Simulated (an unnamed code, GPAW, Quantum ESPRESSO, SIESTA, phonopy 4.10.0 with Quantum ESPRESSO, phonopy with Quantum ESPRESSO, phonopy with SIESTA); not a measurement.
## InH (P6_3/mmc): frozen phonons in the unit cell

Wanted: relaxed cell and Γ modes of InH (P6_3/mmc), from more than one program.

Main program and level: Quantum ESPRESSO 7.5; DFT LDA, scalar-relativistic, plane waves, JTH PAW pseudopotentials (first level).

The structure was built from a prototype and need not be the compound's stable phase.

## (1) The starting structure

The structure is hexagonal, space group P6_3/mmc (No. 194). The conventional cell has a = 4.302 Å, b = 4.302 Å, c = 6.210 Å, α = 90.00°, β = 90.00°, γ = 120.00°. Nearest to In lie 3 H at 2.48 Å. Nearest to H lie 3 In at 2.48 Å. Farther neighbours are not listed.

## (2) A first look

A cheap run with smearing and empty bands tells whether the crystal has a gap, which sets the smearing width and the k meshes later on.

This step: DFT LDA, scalar-relativistic, plane waves, PAW; PAW set soft_1 (unnamed code).

Input file input.yaml:

```yaml
crystal:
  lattice:
    - [4.30241, 0.0, 0.0]
    - [-2.15121, 3.726, 0.0]
    - [0.0, 0.0, 6.21]
  atoms:
    - { symbol: In, position: [0.333333, 0.666667, 0.25] }
    - { symbol: In, position: [0.666667, 0.333333, 0.75] }
    - { symbol: H, position: [0.666667, 0.333333, 0.25] }
    - { symbol: H, position: [0.333333, 0.666667, 0.75] }
kpoints:
  mp_grid: { grid: [6, 6, 4] }
hamiltonian:
  xc: lda
  pseudopotentials: { kind: paw, paw: { folder: soft_1 }, xc_functional: pbe }
scf:
  occupations: { method: gaussian, width: 0.1 }
output:
  forces: true
  stress: true
  eigenvalues: true
```

Run with:

```sh
$ dft run input.yaml --threads 4 --pin off --max-ram 9216MiB --backend cpu --events-out ev --progress --plain --runs-dir out
```

Numbers of over 12 decimals in the logs are rounded to 6 here.

What it wrote:

```text
Warning: the atoms were moved onto the symmetric positions of the space group found under crystal.symmetry.tolerance 1.0e-5 (fractional; no operation is sought that the atoms, as they stand in a round, miss by more than twice it, and no atom is moved by as much as it), and the run uses the moved positions. Before a round's move an operation carried an atom to 4.30e-6 Å from where it should land, the largest such dist [...]
Engine: dft, aarch64-unknown-linux-gnu
Pseudopotentials: kind: paw
Pseudopotential: In, paw, valence charge 13, recommended cutoff 420 eV (normal), soft_1/In.paw
Pseudopotential: H, paw, valence charge 1, recommended cutoff 420 eV (normal), soft_1/H.paw
Functional definition: SPW92
  exchange = slater_x
  correlation = pw_c
Crystal: 4 atoms, lattice volume = 99.551 Å³
Basis set: ecut = 420 eV, 1947 PW (Γ)
Bands: 18, of which v1, the nominal top of the filled ones, is band 14 counted from 1 (13 counted from 0)
[...]
E_smearing   = -0.012388  (= −TS)
  E_closure    = 0.000000  (closes the sum)
  Σ components = -10942.754758   (vs F -10942.754758, Δ=0.00e0)
--- Forces (eV/Å), atoms counted from 1 ---
  atom   1  In     0.00000000    -0.00000000     0.00000000
  atom   2  In    -0.00000000     0.00000000     0.00000000
  atom   3  H      0.00000000    -0.00000000     0.00000000
  atom   4  H     -0.00000000     0.00000000     0.00000000
  max |Σ_I F_I| component: 1.10e-16 eV/Å
--- Stress (GPa, compression-positive) ---
       -6.302893      -0.000000       0.000000
       -0.000000      -6.302893       0.000000
        0.000000       0.000000      -4.785588
  P = ⅓ Tr σ = -5.7971 GPa (-57.971 kbar)
--- Band table (eV; the first three rows and the last of 21) ---
  k-point 0: bands = [... 10 lower, -3.6920, -1.1022, 2.4530, 4.6398, 5.9589, 7.2649, 7.2649, 8.7089]
  k-point 1: bands = [... 10 lower, -3.4630, -1.7896, 3.5922, 4.8187, 5.6702, 7.4599, 7.4599, 8.5049]
  k-point 2: bands = [... 10 lower, -2.7918, -2.7918, 5.0784, 5.0784, 6.1463, 6.1463, 7.9678, 7.9678]
  k-point 20: bands = [... 10 lower, -0.1028, -0.1028, 0.1911, 0.1911, 3.9162, 3.9162, 7.3673, 7.3673]
[key lines of the parts left out:]
SCF converged after 8 iterations
Free energy (F): -10942.754758 eV
Fermi energy:    3.885695 eV
```

It took 0.81 s on 4 threads of Arm Neoverse V1, shared host; peak memory 0.33 GiB.

Numbers from this step:

```yaml
pressure: -5.797 GPa
volume_per_atom: 24.89 Å³
gap_on_the_k_mesh: 0 eV
```

No gap opens on this mesh, so smearing is kept; the start stands at -5.8 GPa.

## (3) The level's own cell, Quantum ESPRESSO LDA

A level has its own equilibrium cell, which is sought here; levels that aren't relaxed below take the first one's cell. Plane waves with JTH PAW potentials: the basis doesn't move with the atoms and converges with the cutoff.

This step: DFT LDA, scalar-relativistic, plane waves, JTH PAW pseudopotentials (Quantum ESPRESSO 7.5).

Input file relax.py:

```python
import os
import numpy as np
from ase.io import read, write
from ase.calculators.espresso import Espresso, EspressoProfile
from ase.constraints import FixSymmetry
from ase.optimize import BFGS
from ase.filters import FrechetCellFilter

def calculator(label):
    return Espresso(profile=EspressoProfile(command='mpirun -n 4 pw.x -nk 4', pseudo_dir=os.path.abspath('pseudo')), directory=label,
                    pseudopotentials={'In': 'In.upf', 'H': 'H.upf'}, kpts=(12, 12, 8),
                    input_data=dict(ecutwfc=54.0, ecutrho=270.0, occupations='smearing', smearing='fd', degauss=0.00735, conv_thr=1e-10,
                                    mixing_beta=0.7, electron_maxstep=200, tprnfor=True, tstress=True, disk_io='none'))

atoms = read('POSCAR')
atoms.set_constraint(FixSymmetry(atoms, symprec=1e-3))
atoms.calc = calculator('relax')
opt = BFGS(FrechetCellFilter(atoms), trajectory='relax.traj')
if not opt.run(fmax=0.002, steps=80):
    raise RuntimeError('relaxation not converged')
print('cell', atoms.cell.cellpar().round(4), 'volume per atom', round(atoms.get_volume() / len(atoms), 4))
```

Input file POSCAR:

```
In H 
 1.0000000000000000
     4.3024100000000001    0.0000000000000000    0.0000000000000000
    -2.1512099999999998    3.7260000000000000    0.0000000000000000
     0.0000000000000000    0.0000000000000000    6.2100000000000000
 In  H  
   2   2
Direct
  0.3333330000000001  0.6666670000000001  0.2500000000000000
  0.6666670000000000  0.3333330000000000  0.7499999999999999
  0.6666670000000000  0.3333330000000000  0.2500000000000000
  0.3333330000000001  0.6666670000000001  0.7499999999999999
```

Run with:

```sh
$ python relax.py
```

What it wrote:

```text
[banners, grids, parts of the stress and lines that vanish by symmetry left out]
[clock times left out]
Step          Energy          fmax
BFGS:    0   -10922.149281        1.070817
BFGS:    1   -10922.188443        1.064280
BFGS:    2   -10922.666004        0.924193
BFGS:    3   -10923.031660        0.625963
[...]
BFGS:   10   -10923.202374        0.008953
BFGS:   11   -10923.202066        0.000848
cell [  3.6771   3.6771   5.3484  90.      90.     120.    ] volume per atom 15.6566
```

Hardware: 4 MPI ranks.

Relaxation path:

```
step  energy less that of the first step (eV)  volume (Å³)
   1                                   0.0000        99.55
   2                                  -0.0392        98.51
   3                                  -0.5167        85.82
   4                                  -0.8824        74.77
   5                                  -1.0498        65.15
   6                                  -1.0465        62.63
   7                                  -1.0497        63.18
   8                                  -1.0500        63.21
   9                                  -1.0544        63.38
  10                                  -1.0543        63.08
  11                                  -1.0531        62.71
  12                                  -1.0528        62.63
```

```
     cell as run  before  after   change
           a (Å)   4.302  3.677  -14.5 %
           b (Å)   4.302  3.677  -14.5 %
           c (Å)   6.210  5.348  -13.9 %
volume (Å³/atom)   24.89  15.66  -37.1 %
```

The relaxed structure:

```cif
data_structure
_symmetry_space_group_name_H-M 'P 1'
_symmetry_Int_Tables_number 1
_cell_length_a 3.6771
_cell_length_b 3.6771
_cell_length_c 5.3484
_cell_angle_alpha 90.000
_cell_angle_beta 90.000
_cell_angle_gamma 120.000
_cell_volume 62.63
loop_
_atom_site_label
_atom_site_type_symbol
_atom_site_fract_x
_atom_site_fract_y
_atom_site_fract_z
_atom_site_occupancy
In1 In 0.33333 0.66667 0.25000 1
In2 In 0.66667 0.33333 0.75000 1
H3 H 0.66667 0.33333 0.25000 1
H4 H 0.33333 0.66667 0.75000 1
```

Worked out from the results:

```yaml
volume_per_atom: 15.66 Å³
```

The cutoff is raised for this step, since the stress converges more slowly than the forces and a low one would shrink the cell.

## (4) Displaced cells, Quantum ESPRESSO LDA (own cell)

At the zone centre all cells move alike, so single atoms of the unit cell are moved, by 0.02 Å along the few directions that symmetry leaves unlike.

Input file forces.py:

```python
import os
import numpy as np
from ase.io import read, write
from ase.calculators.espresso import Espresso, EspressoProfile
from glob import glob

def calculator(label):
    return Espresso(profile=EspressoProfile(command='mpirun -n 4 pw.x -nk 4', pseudo_dir=os.path.abspath('pseudo')), directory=label,
                    pseudopotentials={'In': 'In.upf', 'H': 'H.upf'}, kpts=(12, 12, 8),
                    input_data=dict(ecutwfc=40.0, ecutrho=200.0, occupations='smearing', smearing='fd', degauss=0.00735, conv_thr=1e-10,
                                    mixing_beta=0.7, electron_maxstep=200, tprnfor=True, tstress=False, disk_io='none'))

forces = []
for name in sorted(glob('POSCAR-*')):
    atoms = read(name, format='vasp')
    atoms.calc = calculator(name.replace('POSCAR', 'disp'))
    forces.append(atoms.get_forces())
    print(name, 'energy', round(atoms.get_potential_energy(), 6), 'eV  largest force', round(float(abs(forces[-1]).max()), 5), 'eV/A', flush=True)
np.save('forces.npy', np.array(forces))
```

Input file POSCAR:

```
In H 
 1.0000000000000000
     3.6770668729714080    0.0000000000000000    0.0000000000000000
    -1.8385334114857044    3.1844333378412037    0.0000000000000000
     0.0000000000000000    0.0000000000000000    5.3483960000000010
 In  H  
   2   2
Direct
  0.3333333333333334  0.6666666666666666  0.2500000000000000
  0.6666666666666666  0.3333333333333333  0.7500000000000000
  0.6666666666666666  0.3333333333333333  0.2500000000000000
  0.3333333333333334  0.6666666666666666  0.7500000000000000
```

Input file displace.py:

```python
import phonopy
from phonopy.interface.calculator import read_crystal_structure, write_supercells_with_displacements

cell, info = read_crystal_structure('POSCAR', interface_mode='vasp')
ph = phonopy.Phonopy(cell, supercell_matrix=[1, 1, 1], primitive_matrix='P')
ph.generate_displacements(distance=0.02)
write_supercells_with_displacements('vasp', ph.supercell, ph.supercells_with_displacements)
ph.save('phonopy_disp.yaml')
print(len(ph.supercells_with_displacements), 'displaced supercells of', len(ph.supercell), 'atoms')
```

Run with:

```sh
$ python displace.py
$ python forces.py
```

What it wrote:

```text
POSCAR-001 energy -10923.147803 eV  largest force 0.03627 eV/A
POSCAR-002 energy -10923.148308 eV  largest force 0.02419 eV/A
```

The largest force components lie between 0.024 and 0.036 eV/Å. The forces are taken at 40 Ry, well under the cutoff of the relaxation, so they carry a larger basis error.

## (5) From forces to phonons, Quantum ESPRESSO LDA (own cell)

Forces over shifts give the constants, symmetry fills in the rest, and the drift of the forces is removed so that the acoustic modes vanish at Γ.

Input file phonons.py:

```python
import numpy as np
import phonopy

ph = phonopy.load('phonopy_disp.yaml', produce_fc=False, is_nac=False)
f = np.load('forces.npy')
ph.forces = f - f.mean(axis=1, keepdims=True)
ph.produce_force_constants()
ph.symmetrize_force_constants()
ph.run_qpoints([[0, 0, 0]])
print('THz', np.round(ph.qpoints.frequencies[0], 3))
ph.set_irreps([0, 0, 0], degeneracy_tolerance=0.05)
ph.show_irreps()
```

Run with:

```sh
$ python phonons.py
```

What it wrote:

```text
THz [-25.697  -7.296  -2.107  -2.107  -0.      0.      0.      3.223  15.277
  15.277  15.797  15.797]

-------------------------------
  Irreducible representations
-------------------------------
q-point: [0. 0. 0.]
Point group: 6/mmm
Point group at q-point: 6/mmm

Original rotation matrices:

     1         2         3         4         5         6
 --------  --------  --------  --------  --------  --------
  1  0  0  -1  0  0   1 -1  0  -1  1  0   0 -1  0   0  1  0
  0  1  0   0 -1  0   1  0  0  -1  0  0   1 -1  0  -1  1  0
  0  0  1   0  0 -1   0  0  1   0  0 -1   0  0  1   0  0 -1

     7         8         9        10        11        12
 --------  --------  --------  --------  --------  --------
 -1  0  0   1  0  0  -1  1  0   1 -1  0   0  1  0   0 -1  0
  0 -1  0   0  1  0  -1  0  0   1  0  0  -1  1  0   1 -1  0
  0  0  1   0  0 -1   0  0  1   0  0 -1   0  0  1   0  0 -1

    13        14        15        16        17        18
 --------  --------  --------  --------  --------  --------
  0 -1  0   0  1  0  -1  0  0   1  0  0  -1  1  0   1 -1  0
 -1  0  0   1  0  0  -1  1  0   1 -1  0   0  1  0   0 -1  0
  0  0 -1   0  0  1   0  0 -1   0  0  1   0  0 -1   0  0  1

    19        20        21        22        23        24
 --------  --------  --------  --------  --------  --------
  0  1  0   0 -1  0   1  0  0  -1  0  0   1 -1  0  -1  1  0
  1  0  0  -1  0  0   1 -1  0  -1  1  0   0 -1  0   0  1  0
  0  0 -1   0  0  1   0  0 -1   0  0  1   0  0 -1   0  0  1

Transformation matrix:

 1.000 -0.000  0.000
 0.000  1.000  0.000
 0.000  0.000  1.000

Rotation matrices after transformation matrix:

     E         i        C6        S3        C3        S6
 --------  --------  --------  --------  --------  --------
  1  0  0  -1  0  0   1 -1  0  -1  1  0   0 -1  0   0  1  0
  0  1  0   0 -1  0   1  0  0  -1  0  0   1 -1  0  -1  1  0
  0  0  1   0  0 -1   0  0  1   0  0 -1   0  0  1   0  0 -1

    C2        sgh       C3        S6        C6        S3
 --------  --------  --------  --------  --------  --------
 -1  0  0   1  0  0  -1  1  0   1 -1  0   0  1  0   0 -1  0
  0 -1  0   0  1  0  -1  0  0   1  0  0  -1  1  0   1 -1  0
  0  0  1   0  0 -1   0  0  1   0  0 -1   0  0  1   0  0 -1

   C2''       sgv       C2'       sgd      C2''       sgv
 --------  --------  --------  --------  --------  --------
  0 -1  0   0  1  0  -1  0  0   1  0  0  -1  1  0   1 -1  0
 -1  0  0   1  0  0  -1  1  0   1 -1  0   0  1  0   0 -1  0
  0  0 -1   0  0  1   0  0 -1   0  0  1   0  0 -1   0  0  1

    C2'       sgd      C2''       sgv       C2'       sgd
 --------  --------  --------  --------  --------  --------
  0  1  0   0 -1  0   1  0  0  -1  0  0   1 -1  0  -1  1  0
  1  0  0  -1  0  0   1 -1  0  -1  1  0   0 -1  0   0  1  0
  0  0 -1   0  0  1   0  0 -1   0  0  1   0  0 -1   0  0  1

Character table:

  1 ( -25.697): B1g
    ( 1,   0.0) ( 1,   0.0) ( 1, 180.0) ( 1, 180.0) ( 1,   0.0) ( 1,   0.0)
    ( 1, 180.0) ( 1, 180.0) ( 1,   0.0) ( 1,   0.0) ( 1, 180.0) ( 1, 180.0)
    ( 1, 180.0) ( 1, 180.0) ( 1,   0.0) ( 1,   0.0) ( 1, 180.0) ( 1, 180.0)
    ( 1,   0.0) ( 1,   0.0) ( 1, 180.0) ( 1, 180.0) ( 1,   0.0) ( 1,   0.0)

  2 (  -7.296): A2u
    ( 1,   0.0) ( 1, 180.0) ( 1,   0.0) ( 1, 180.0) ( 1,   0.0) ( 1, 180.0)
    ( 1,   0.0) ( 1, 180.0) ( 1,   0.0) ( 1, 180.0) ( 1,   0.0) ( 1, 180.0)
    ( 1, 180.0) ( 1,   0.0) ( 1, 180.0) ( 1,   0.0) ( 1, 180.0) ( 1,   0.0)
    ( 1, 180.0) ( 1,   0.0) ( 1, 180.0) ( 1,   0.0) ( 1, 180.0) ( 1,   0.0)

  3 (  -2.107): E2g
    ( 2,   0.0) ( 2,   0.0) ( 1, 180.0) ( 1, 180.0) ( 1, 180.0) ( 1, 180.0)
    ( 2,   0.0) ( 2,   0.0) ( 1, 180.0) ( 1, 180.0) ( 1, 180.0) ( 1, 180.0)
    ( 0,   0.0) ( 0,   0.0) ( 0,   0.0) ( 0,   0.0) ( 0,   0.0) ( 0,   0.0)
    ( 0,   0.0) ( 0,   0.0) ( 0,   0.0) ( 0,   0.0) ( 0,   0.0) ( 0,   0.0)

  5 (  -0.000): Not found. Try adjusting tolerance value in IRREPS.
    ( 3,   0.0) ( 3, 180.0) ( 2,   0.0) ( 2, 180.0) ( 0,   0.0) ( 0,   0.0)
    ( 1, 180.0) ( 1,   0.0) ( 0,   0.0) ( 0,   0.0) ( 2,   0.0) ( 2, 180.0)
    ( 1, 180.0) ( 1,   0.0) ( 1, 180.0) ( 1,   0.0) ( 1, 180.0) ( 1,   0.0)
    ( 1, 180.0) ( 1,   0.0) ( 1, 180.0) ( 1,   0.0) ( 1, 180.0) ( 1,   0.0)

  8 (   3.223): B1g
[...]
9 (  15.277): E2g
    ( 2,   0.0) ( 2,   0.0) ( 1, 180.0) ( 1, 180.0) ( 1, 180.0) ( 1, 180.0)
    ( 2,   0.0) ( 2,   0.0) ( 1, 180.0) ( 1, 180.0) ( 1, 180.0) ( 1, 180.0)
    ( 0,   0.0) ( 0,   0.0) ( 0,   0.0) ( 0,   0.0) ( 0,   0.0) ( 0,   0.0)
    ( 0,   0.0) ( 0,   0.0) ( 0,   0.0) ( 0,   0.0) ( 0,   0.0) ( 0,   0.0)

 11 (  15.797): E1u
    ( 2,   0.0) ( 2, 180.0) ( 1,   0.0) ( 1, 180.0) ( 1, 180.0) ( 1,   0.0)
    ( 2, 180.0) ( 2,   0.0) ( 1, 180.0) ( 1,   0.0) ( 1,   0.0) ( 1, 180.0)
    ( 0,   0.0) ( 0,   0.0) ( 0,   0.0) ( 0,   0.0) ( 0,   0.0) ( 0,   0.0)
    ( 0,   0.0) ( 0,   0.0) ( 0,   0.0) ( 0,   0.0) ( 0,   0.0) ( 0,   0.0)
```

Worked out from the results:

```yaml
highest_optical_zone_centre_mode_no_lo_to_term: 526.9 cm⁻¹
lowest_optical_zone_centre_mode: -857.2 cm⁻¹
```

No LO-TO term; unit eigenvectors of the mass-weighted matrix. The modes at Γ (shares of kinetic energy by element, %) (negative means imaginary):

| mode | frequency (cm⁻¹) | In % | H % |
| --- | --- | --- | --- |
| 1 | -857.2 | 0 | 100 |
| 2 | -243.4 | 1 | 99 |
| 3 | -70.3 | 96 | 4 |
| 4 | -70.3 | 96 | 4 |
| 5 | 0.0 | 99 | 1 |
| 6 | 0.0 | 99 | 1 |
| 7 | 0.0 | 99 | 1 |
| 8 | 107.5 | 100 | 0 |
| 9 | 509.6 | 4 | 96 |
| 10 | 509.6 | 4 | 96 |
| 11 | 526.9 | 1 | 99 |
| 12 | 526.9 | 1 | 99 |

Displacements in mode 1 (-857.2 cm⁻¹), the largest set to 1:
```
In1  0.00  0.00  0.00
In2  0.00  0.00  0.00
H3   0.00  0.00  1.00
H4   0.00  0.00 -1.00
```

Displacements in mode 4 (-70.3 cm⁻¹), the largest set to 1:
```
In1  0.00 -0.48  0.00
In2  0.00  0.48  0.00
H3   0.00 -1.00  0.00
H4   0.00  1.00  0.00
```

The lowest optical mode at Γ is imaginary, 857i cm⁻¹.

## (6) Displaced cells, SIESTA LDA DZP

Strictly confined atomic orbitals (DZP) keep the basis small; forces then carry an error of the basis and a ripple from the real-space grid.

This step: DFT LDA, numerical atomic orbitals (DZP), PseudoDojo norm-conserving pseudopotentials converted to PSML (SIESTA 5.4.2).

Input file forces.py:

```python
import os
import numpy as np
from ase.io import read, write
from ase.units import Rydberg
from ase.calculators.siesta import Siesta
from ase.calculators.siesta.parameters import Species
from glob import glob

def calculator(label):
    return Siesta(label='siesta', directory=label, command='mpirun -n 4 siesta < PREFIX.fdf > PREFIX.out', xc='PW92', basis_set='DZP',
                  energy_shift=0.02 * Rydberg, mesh_cutoff=800 * Rydberg, spin='non-polarized', pseudo_path=os.path.abspath('pseudo'), symlink_pseudos=True,
                  species=[Species(symbol=e, basis_set='DZP', pseudopotential=e + '.psml') for e in ['In', 'H']],
                  fdf_arguments={'kgrid.MonkhorstPack': ['15 0 0 0.0', '0 15 0 0.0', '0 0 8 0.0'], 'SCF.DM.Tolerance': 1e-6, 'MaxSCFIterations': 200, 'SCF.MustConverge': True,
                                 'ElectronicTemperature': '0.1 eV', 'SCF.Mixer.Weight': 0.2, 'SCF.Mixer.History': 8, 'Diag.ParallelOverK': True,
                                 'Grid.CellSampling': ['0.5 0.5 0.0', '0.5 0.0 0.5', '0.0 0.5 0.5']})

forces = []
for name in sorted(glob('POSCAR-*')):
    atoms = read(name, format='vasp')
    atoms.calc = calculator(name.replace('POSCAR', 'disp'))
    forces.append(atoms.get_forces())
    print(name, 'energy', round(atoms.get_potential_energy(), 6), 'eV  largest force', round(float(abs(forces[-1]).max()), 5), 'eV/A', flush=True)
np.save('forces.npy', np.array(forces))
```

POSCAR is that of step 4.

displace.py is that of step 4.

Run with:

```sh
$ python displace.py
$ python forces.py
```

What it wrote:

```text
POSCAR-001 energy -3631.986964 eV  largest force 0.04914 eV/A
POSCAR-002 energy -3631.987576 eV  largest force 0.02215 eV/A
```

Numbers from this step:

```
net force left over, by displaced cell : 2.40e-4, 9.20e-4 eV/Å
```

The largest force components lie between 0.022 and 0.049 eV/Å.

[end of part 1 of 2]

[Host names and launcher messages were left out of these logs when they were recorded.]

[Logs are printed without paths, hosts, clocks, repeated set-up lines and the standing remarks that a program may print on its own settings, such as how far it seeks lower states.]

[Hosts, paths, dates, database ids (printed as entryN), source tags and the programs' standing remarks are cut or masked in the printed files.]
